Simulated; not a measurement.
# Calculated records

### AlAs (F-43m):C_As (−1), local modes and isotope shifts

The cell holds 54 atoms: 27 Al, 26 As and 1 C. Cell: a = 11.941 Å, b = 11.941 Å, c = 11.941 Å, α = 60.0°, β = 60.0°, γ = 60.0°. It derives from AlAs (space group F-43m). Nearest the centre at fractional (0.083, 0.750, 0.750): C18 at 0.01 Å, Al35 at 2.02 Å, Al13 at 2.03 Å, Al17 at 2.03 Å, Al5 at 2.03 Å, As30 at 3.90 Å, As36 at 3.90 Å, As34 at 3.90 Å. The cell carries charge −1.

| Quantity | Value |
| --- | --- |
| method | plane-wave PAW DFT, LDA; finite-displacement force constants among the atoms nearest to a defect, the others at rest |
| program | unnamed code |
| settings | cutoff 420 eV, 1×1×1 k-mesh, smearing width 0.01 eV, host energy dense -2643.75 eV/atom, host miss at planned k 0.227279 eV/atom, planned k 1x1x1 Gamma-centred, sites displaced 5, cell from the host's, relaxed in a run of its own |
| cost | 1 run, 2.5 min in all on 4 threads of Arm Neoverse V2, shared host (the runs of this entry) |
| notes | The cell carries charge −1 in a uniform background. One k-point samples the zone, so gaps and level spacings can miss the band edges. The program’s warnings: near symmetry operation missed by atoms and symmetry narrowed to a group. Limits: harmonic modes at zero temperature, the far atoms held, one cell of 54 atoms sampled at the zone centre, and LDA’s own bond lengths, which move frequencies by a few per cent. |
| atoms displaced | 5 |
| highest modes | 581 (3 modes), 398, 310 (3 modes), 305 (2 modes) cm⁻¹ |
| highest mode lies on | C18, share 0.83 |

The highest mode among the displaced atoms lies at 581 cm⁻¹, with a share of 0.83 on C18. More than 3 % above the host's highest zone-centre mode (394 cm⁻¹, from a linear-response run of the host's unit cell, which may be at another functional or a lower cutoff, so it is good to some per cent) lie 581 cm⁻¹ (3 modes, C18). A mode above the host's spectrum can't spread into the crystal, and holding atoms can only lower the highest mode, so that one is local unless the host has higher modes off the zone centre.

[Hosts, paths, dates, database ids (printed as entryN), source tags and the programs' standing remarks are cut or masked in the printed files.]
